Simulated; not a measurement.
# NiTe2 monolayer (1T): vibrational entropy S against temperature, fitted and tested on a withheld row

System: NiTe2 monolayer (1T), 1 Ni and 2 Te in the cell. Cell as run: a = 3.676, b = 3.676, c = 30.424 Å, angles 90.0, 90.0, 120.0°, 3 atoms. From the study “NiTe2 monolayer (1T): from the cell to its phonons”.

Method: DFT PBEsol, scalar-relativistic, plane waves, PAW. Settings shared by all rows: cutoff 420 eV, 15×15×1 k-mesh, 3×3×1 q-mesh, Methfessel-Paxton occupations, smearing width 0.15 eV. This run has no spin polarisation, although Ni can carry a moment. Values taken over the cell's volume include its vacuum. The program's warnings: symmetry narrowed by fft grid. The phonon runs are without spin polarisation, although Ni often carries a moment. In a sheet or slab the interpolated bending branch near Γ is rough, since the rotational sum rule isn't imposed. Spin-orbit coupling is left out, which can matter for the heavy elements here. The starting cell was built on a prototype and not taken from a measurement. These are harmonic frequencies at zero temperature: anharmonic shifts, linewidths and thermal expansion are left out.

Harmonic thermodynamic functions per atom, from the density of states. Interpolated from a 3×3×1 q mesh.

The table, with one value held back:

```tsv
temperature (K)	vibrational entropy S (J/mol-atom/K)
0	0.00
100	16.94
200	31.19
300	40.63
400	?
500	53.01
600	57.49
700	61.29
800	64.60
900	67.51
1000	70.13
```

Choose a law, fit it, and give the withheld vibrational entropy S (temperature = 400 K).

**Law.** At high temperature the harmonic entropy is S = 3R [ln(T/θ₀) + 1] + b/T², with kθ₀ the geometric mean of ħω, so S − 3R ln T is a straight line in 1/T² (3R = 24.943 J/(mol K), T in K). Only rows from 300 K up are used. In symbols, S − 3R ln T = c0 + c1 (10⁴/T²), with vibrational entropy S in J/mol-atom/K.

**Fit.** Least squares on 7 rows: the means are 0.0338953 for 10⁴/T² and -102.044 for S − 3R ln T; the sums about the means are Sxx = 0.00758787 and Sxy = 0.0398336. So c1 = Sxy/Sxx = 5.2496 and c0 = -102.044 − c1 × 0.0338953 = -102.222.

```tsv
temperature (K)	10⁴/T²	S − 3R ln T	computed	fit	computed − fit
300	0.11111	-101.6417	40.63	40.633	-0.003
500	0.04	-102.0035	53.01	53.001	0.009
600	0.027778	-102.0712	57.49	57.485	0.005
700	0.020408	-102.1162	61.29	61.291	-0.001
800	0.015625	-102.1369	64.60	64.597	0.003
900	0.012346	-102.1649	67.51	67.518	-0.008
1000	0.01	-102.1729	70.13	70.133	-0.003
```

The intercept is 3R (1 − ln θ₀), so θ₀ = exp(1 − c0/3R) = 164 K, or 114 cm⁻¹.

**Prediction.** At temperature = 400 K, 10⁴/T² = 0.0625, the fit gives S − 3R ln T = -101.8939, so the law predicts 47.554 J/mol-atom/K. The computed value is 47.56 J/mol-atom/K, within one unit of its last digit of the prediction. The row lies between fitted rows, so this is an interpolation.

Measured cost: 6 min on 8 threads of Arm Neoverse V1, shared host (DFPT phonons, PBEsol, NiTe2, 3 atoms, k-mesh 15×15×1, cutoff 420 eV, q-mesh 3×3×1).

[Logs are printed without paths, hosts, clocks, repeated set-up lines and the standing remarks that a program may print on its own settings, such as how far it seeks lower states.]

[Hosts, paths, dates, database ids (printed as entryN), source tags and the programs' standing remarks are cut or masked in the printed files.]
